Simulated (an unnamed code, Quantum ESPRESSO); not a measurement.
**YBe3 (Fm-3m): faulty phonon inputs**

Wanted: the program's answer to mistakes in the inputs for YBe3 (Fm-3m).

Calculated with Quantum ESPRESSO 7.5; DFT PBE, scalar-relativistic, plane waves, PseudoDojo norm-conserving pseudopotentials.

The structure was built from a prototype and need not be the compound's stable phase.

**1. Set-up**

Symmetry: Fm-3m, No. 225, cubic system. The conventional cell has a = 6.009 Å, b = 6.009 Å, c = 6.009 Å, α = 90.00°, β = 90.00°, γ = 90.00°. Nearest to Y lie 8 Be at 2.60 Å. Nearest to Be lie 8 Be at 2.60 Å. Nearest to Be lie 4 Be at 2.60 Å and 4 Y at 2.60 Å. Farther neighbours are not listed.

**2. Ground state**

Perturbation theory inherits every error of the wavefunctions, so the threshold is set near the limit of the arithmetic. Occupations are smeared.

scf.in reads:

```
&control
   calculation = 'scf'
   prefix = 'x'
   outdir = './tmp'
   pseudo_dir = './pseudo'
   tprnfor = .true.
   tstress = .true.
/
&system
   ibrav = 2
   celldm(1) = 11.35473809
   nat = 4
   ntyp = 2
   ecutwfc = 76.0
   occupations = 'smearing'
   smearing = 'mv'
   degauss = 0.02
/
&electrons
   conv_thr = 1.0d-12
   mixing_beta = 0.7
   electron_maxstep = 100
/
ATOMIC_SPECIES
 Y      88.9058  Y.upf
 Be      9.0122  Be.upf
ATOMIC_POSITIONS crystal
 Y      0.000000000   0.000000000   0.000000000
 Be     0.500000000   0.500000000   0.500000000
 Be     0.750000000   0.750000000   0.750000000
 Be     0.250000000   0.250000000   0.250000000
K_POINTS automatic
 10 10 10 0 0 0
```

The run is started by

```console
$ OMP_NUM_THREADS=1 mpirun -n 4 pw.x -nk 4 -in scf.in > scf.out
```

What it wrote:

```text
[banners, grids, parts of the stress and lines that vanish by symmetry left out]
Program PWSCF v.7.5
     bravais-lattice index     =            2
     lattice parameter (alat)  =      11.3547  a.u.
[...]
kinetic-energy cutoff     =      76.0000  Ry
     charge density cutoff     =     304.0000  Ry
     scf convergence threshold =      1.0E-12
[...]
Exchange-correlation= PBE
                           (   1   4   3   4   0   0   0)
[...]
48 Sym. Ops., with inversion, found
[...]
number of k points=    47  Marzari-Vanderbilt smearing, width (Ry)=  0.0200
[...]
End of self-consistent calculation
[...]
the Fermi energy is     9.1666 ev
!    total energy              =    -165.26756263 Ry
[...]
convergence has been achieved in  11 iterations
[...]
atom    1 type  1   force =     0.00000000    0.00000000    0.00000000
     atom    2 type  2   force =     0.00000000    0.00000000    0.00000000
     atom    3 type  2   force =     0.00000000    0.00000000   -0.00000000
     atom    4 type  2   force =    -0.00000000   -0.00000000    0.00000000
     Total force =     0.000000     Total SCF correction =     0.000000
[...]
total   stress  (Ry/bohr**3)                   (kbar)     P=       -0.71
[...]
XML data file, charge density, pseudopotentials, collected wavefunctions

   JOB DONE.
```

Elapsed: 16 s, on 4 MPI ranks of Arm Neoverse V2, shared host.

This step gave:

| Item | Value |
| --- | --- |
| volume per atom | 13.56 Å³ |
| pressure | -0.071 GPa |
| gap on the k-mesh | 0 eV |

The cell stands at -0.071 GPa, close enough for phonons.

**3. Zone-centre response**

At q = 0 one unit cell holds all displacements; symmetry groups them into irreducible representations that are solved one by one. With smeared occupations no response to a homogeneous field can be asked.

ph.in reads:

```
phonons
&inputph
   prefix = 'x'
   outdir = './tmp'
   fildyn = 'g.dyn'
   tr2_ph = 1.0d-18
   alpha_mix(1) = 0.4
   nmix_ph = 8
/
0.000000000000 0.000000000000 0.000000000000
```

The run is started by

```console
$ OMP_NUM_THREADS=1 mpirun -n 4 ph.x -nk 4 -in ph.in > ph.out
```

What it wrote:

```text
[banners, grids, parts of the stress and lines that vanish by symmetry left out]
[banner, memory and clock lines left out]
Program PHONON v.7.5

     ./tmp/x.save/

     IMPORTANT: XC functional enforced from input :
     Exchange-correlation= PBE
                           (   1   4   3   4   0   0   0)
     Any further DFT definition will be discarded
     Please, verify this is what you really want

     G-vector sticks info

     Reading collected, re-writing distributed wavefunctions in ./tmp/

     Number and degeneracy of irreps per q-point
       N         xq(1)         xq(2)         xq(3)   N irreps
       1   0.000000000   0.000000000   0.000000000       4
        3   3   3   3

     Calculation of q =    0.0000000   0.0000000   0.0000000

     phonons

     bravais-lattice index     =            2
     lattice parameter (alat)  =      11.3547  a.u.
     unit-cell volume          =     365.9918 (a.u.)^3
     number of atoms/cell      =            4
     number of atomic types    =            2
     kinetic-energy cut-off    =      76.0000  Ry
     charge density cut-off    =     304.0000  Ry
     convergence threshold     =      1.0E-18
     beta                      =       0.4000
     number of iterations used =            8
     Exchange-correlation= PBE
                           (   1   4   3   4   0   0   0)

     celldm(1)=   11.35474  celldm(2)=    0.00000  celldm(3)=    0.00000
     celldm(4)=    0.00000  celldm(5)=    0.00000  celldm(6)=    0.00000

     crystal axes: (cart. coord. in units of alat)
               a(1) = ( -0.5000  0.0000  0.5000 )
               a(2) = (  0.0000  0.5000  0.5000 )
               a(3) = ( -0.5000  0.5000  0.0000 )

     reciprocal axes: (cart. coord. in units 2 pi/alat)
               b(1) = ( -1.0000 -1.0000  1.0000 )
               b(2) = (  1.0000  1.0000  1.0000 )
               b(3) = ( -1.0000  1.0000 -1.0000 )

     Atoms inside the unit cell:

     Cartesian axes

     site n.  atom      mass           positions (alat units)
        1  Y      88.9058   tau(    1) = (    0.00000    0.00000    0.00000  )
        2  Be      9.0122   tau(    2) = (   -0.50000    0.50000    0.50000  )
        3  Be      9.0122   tau(    3) = (   -0.75000    0.75000    0.75000  )
        4  Be      9.0122   tau(    4) = (   -0.25000    0.25000    0.25000  )

     Computing dynamical matrix for
                    q = (   0.0000000   0.0000000   0.0000000 )

     49 Sym.Ops. (with q -> -q+G )

     G cutoff =  992.8144  (  32743 G-vectors)     FFT grid: ( 45, 45, 45)

     number of k points=    47  Marzari-Vanderbilt smearing, width (Ry)=  0.0200
                       cart. coord. in units 2pi/alat
        k(    1) = (   0.0000000   0.0000000   0.0000000), wk =   0.0020000
        k(    2) = (  -0.1000000   0.1000000  -0.1000000), wk =   0.0160000
        k(    3) = (  -0.2000000   0.2000000  -0.2000000), wk =   0.0160000
        [... further k-points left out ...]

     PseudoPot. # 1 for Y  read from file:
     ./pseudo/Y.upf
     Pseudo is Norm-conserving + core correction, Zval = 11.0
     Using radial grid of 1766 points,  6 beta functions with:
                l(1) =   0
                l(2) =   0
                l(3) =   1
                l(4) =   1
                l(5) =   2
                l(6) =   2

     PseudoPot. # 2 for Be read from file:
     ./pseudo/Be.upf
     Pseudo is Norm-conserving, Zval =  4.0
     Using radial grid of 1358 points,  4 beta functions with:
                l(1) =   0
                l(2) =   0
                l(3) =   1
                l(4) =   1

     Mode symmetry, O_h (m-3m)  point group:

     Atomic displacements:
     There are    4 irreducible representations

     Representation     1      3 modes -  To be done

     Representation     2      3 modes -  To be done

     Representation     3      3 modes -  To be done

     Representation     4      3 modes -  To be done

     Alpha used in Ewald sum =   2.8000

     Representation #   1 modes #   1   2   3

     Self-consistent Calculation
      iter #   1   av.it.:   6.6
      thresh= 1.000E-02 alpha_mix =  0.400 |ddv_scf|^2 =  2.033E-07
      iter #   2   av.it.:  14.5
      thresh= 4.509E-05 alpha_mix =  0.400 |ddv_scf|^2 =  2.082E-08
      iter #   3   av.it.:  15.4
      thresh= 1.443E-05 alpha_mix =  0.400 |ddv_scf|^2 =  1.657E-09
      iter #   4   av.it.:  15.2
      thresh= 4.070E-06 alpha_mix =  0.400 |ddv_scf|^2 =  1.306E-11
      iter #   5   av.it.:  15.3
      thresh= 3.614E-07 alpha_mix =  0.400 |ddv_scf|^2 =  9.849E-13
      iter #   6   av.it.:  15.0
      thresh= 9.924E-08 alpha_mix =  0.400 |ddv_scf|^2 =  2.763E-14
      iter #   7   av.it.:  16.1
      thresh= 1.662E-08 alpha_mix =  0.400 |ddv_scf|^2 =  7.947E-17
      iter #   8   av.it.:  14.0
      thresh= 8.914E-10 alpha_mix =  0.400 |ddv_scf|^2 =  2.133E-17
      iter #   9   av.it.:  14.4
      thresh= 4.618E-10 alpha_mix =  0.400 |ddv_scf|^2 =  2.152E-20

     End of self-consistent calculation

     Convergence has been achieved

     Representation #   2 modes #   4   5   6

     Self-consistent Calculation
      iter #   1   av.it.:   6.6
      thresh= 1.000E-02 alpha_mix =  0.400 |ddv_scf|^2 =  1.004E-07
      iter #   2   av.it.:  14.7
      thresh= 3.168E-05 alpha_mix =  0.400 |ddv_scf|^2 =  1.766E-08
      iter #   3   av.it.:  15.3
      thresh= 1.329E-05 alpha_mix =  0.400 |ddv_scf|^2 =  1.079E-09
      iter #   4   av.it.:  15.7
      thresh= 3.284E-06 alpha_mix =  0.400 |ddv_scf|^2 =  7.055E-11
      iter #   5   av.it.:  15.6
      thresh= 8.399E-07 alpha_mix =  0.400 |ddv_scf|^2 =  2.573E-12
[...]
End of self-consistent calculation

     Convergence has been achieved

     Representation #   3 modes #   7   8   9

     Self-consistent Calculation
[...]
End of self-consistent calculation

     Convergence has been achieved

     Representation #   4 modes #  10  11  12

     Self-consistent Calculation
[...]
iter #   4   av.it.:  16.3
      thresh= 2.752E-06 alpha_mix =  0.400 |ddv_scf|^2 =  1.537E-11
      iter #   5   av.it.:  16.0
      thresh= 3.921E-07 alpha_mix =  0.400 |ddv_scf|^2 =  4.437E-13
      iter #   6   av.it.:  15.8
      thresh= 6.661E-08 alpha_mix =  0.400 |ddv_scf|^2 =  7.858E-14
      iter #   7   av.it.:  16.4
      thresh= 2.803E-08 alpha_mix =  0.400 |ddv_scf|^2 =  1.736E-15
      iter #   8   av.it.:  16.8
      thresh= 4.167E-09 alpha_mix =  0.400 |ddv_scf|^2 =  2.674E-17
      iter #   9   av.it.:  15.0
      thresh= 5.171E-10 alpha_mix =  0.400 |ddv_scf|^2 =  4.018E-18
      iter #  10   av.it.:  16.0
      thresh= 2.004E-10 alpha_mix =  0.400 |ddv_scf|^2 =  1.928E-20

     End of self-consistent calculation

     Convergence has been achieved

     Number of q in the star =    1
     List of q in the star:
          1   0.000000000   0.000000000   0.000000000

     Diagonalizing the dynamical matrix

     q = (    0.000000000   0.000000000   0.000000000 )

 **************************************************************************
     freq (    1) =       0.266117 [THz] =       8.876722 [cm-1]
     freq (    2) =       0.266117 [THz] =       8.876722 [cm-1]
     freq (    3) =       0.266117 [THz] =       8.876722 [cm-1]
     freq (    4) =       9.439420 [THz] =     314.865147 [cm-1]
     freq (    5) =       9.439420 [THz] =     314.865147 [cm-1]
     freq (    6) =       9.439420 [THz] =     314.865147 [cm-1]
     freq (    7) =      10.178902 [THz] =     339.531614 [cm-1]
     freq (    8) =      10.178902 [THz] =     339.531614 [cm-1]
     freq (    9) =      10.178902 [THz] =     339.531614 [cm-1]
     freq (   10) =      14.109022 [THz] =     470.626317 [cm-1]
     freq (   11) =      14.109022 [THz] =     470.626317 [cm-1]
     freq (   12) =      14.109022 [THz] =     470.626317 [cm-1]
 **************************************************************************

     Mode symmetry, O_h (m-3m)  point group:

     freq (   1-   3) =          8.9  [cm-1]   --> T_1u G_15  G_4- I
     freq (   4-   6) =        314.9  [cm-1]   --> T_1u G_15  G_4- I
     freq (   7-   9) =        339.5  [cm-1]   --> T_2g G_25' G_5+ R
     freq (  10-  12) =        470.6  [cm-1]   --> T_1u G_15  G_4- I
```

Wall time 8.2 min (4 MPI ranks).

Numbers from this step:

* largest acoustic frequency at the zone centre before the sum rule: 8.88 cm⁻¹
* highest optical zone-centre mode (no LO-TO term): 470.6 cm⁻¹
* lowest optical zone-centre mode: 314.9 cm⁻¹

The acoustic modes at Γ come out as far as 8.9 cm⁻¹ from zero, where they should vanish, a small numerical error.

**4. Response at one wavevector: a misspelt key**

A fault is put into the input on purpose.

It starts from a fresh copy of the ground state of step 2.

ph.in reads:

```
phonons
&inputph
   prefix = 'x'
   outdir = './tmp'
   fildyn = 'b.dyn'
   tr2_ph = 1.0d-18
   alpha_mix(1) = 0.4
   nmix_ph = 8
   tr2ph = 1.0d-14
/
-1.000000000097 0.000000000000 0.000000000000
```

What it wrote:

```text
[banner, memory and clock lines left out]
Program PHONON v.7.5

 %%%%%%%%%%%%%%%%%%%%%%%%%%%%%%%%%%%%%%%%%%%%%%%%%%%%%%%%%%%%%%%%%%%%%%%%%%%%%%
     Error in routine  read_namelists (1):
      bad line in namelist &inputph: "   tr2ph = 1.0d-14" (error could be in the previous line)
 %%%%%%%%%%%%%%%%%%%%%%%%%%%%%%%%%%%%%%%%%%%%%%%%%%%%%%%%%%%%%%%%%%%%%%%%%%%%%%

     stopping ...
```

Run time: 0.5 s. Hardware: 4 MPI ranks.

The program refused the input: “Error in routine read_namelists (1): bad line in namelist &inputph: " tr2ph = 1.0d-14" (error could be in the previous line)”.

The fault: a misspelt key.

The parser knows a fixed set of names; the spelling has to be mended.

**5. Response at one wavevector: no wavevector line**

A fault is put into the input on purpose.

It starts from a fresh copy of the ground state of step 2.

Changes to ph.in since step 4:

```diff
@@ -8,4 +8,2 @@
    nmix_ph = 8
-   tr2ph = 1.0d-14
 /
--1.000000000097 0.000000000000 0.000000000000
```

What it wrote:

```text
[banner, memory and clock lines left out]
Program PHONON v.7.5

 %%%%%%%%%%%%%%%%%%%%%%%%%%%%%%%%%%%%%%%%%%%%%%%%%%%%%%%%%%%%%%%%%%%%%%%%%%%%%%
     Error in routine phq_readin (1):
     reading xq
 %%%%%%%%%%%%%%%%%%%%%%%%%%%%%%%%%%%%%%%%%%%%%%%%%%%%%%%%%%%%%%%%%%%%%%%%%%%%%%

     stopping ...
```

Run time: 0.5 s. Hardware: 4 MPI ranks.

The program refused the input: “Error in routine phq_readin (1): reading xq”.

The fault: no wavevector line.

Without ldisp the wavevector has to follow the namelist.

**6. Results**

```json
{"A misspelt key (ph.x)": "refused: Error in routine read_namelists (1): bad line in namelist &inputph: \" tr2ph = 1.0d-14\" (error could be in the previous line)", "No wavevector line (ph.x)": "refused: Error in routine phq_readin (1): reading xq"}
```

An error message ends the chain for a misspelt key and no wavevector line.

[Host names and launcher messages were left out of these logs when they were recorded.]

[Logs are printed without paths, hosts, clocks, repeated set-up lines and the standing remarks that a program may print on its own settings, such as how far it seeks lower states.]

[Hosts, paths, dates, database ids (printed as entryN), source tags and the programs' standing remarks are cut or masked in the printed files.]
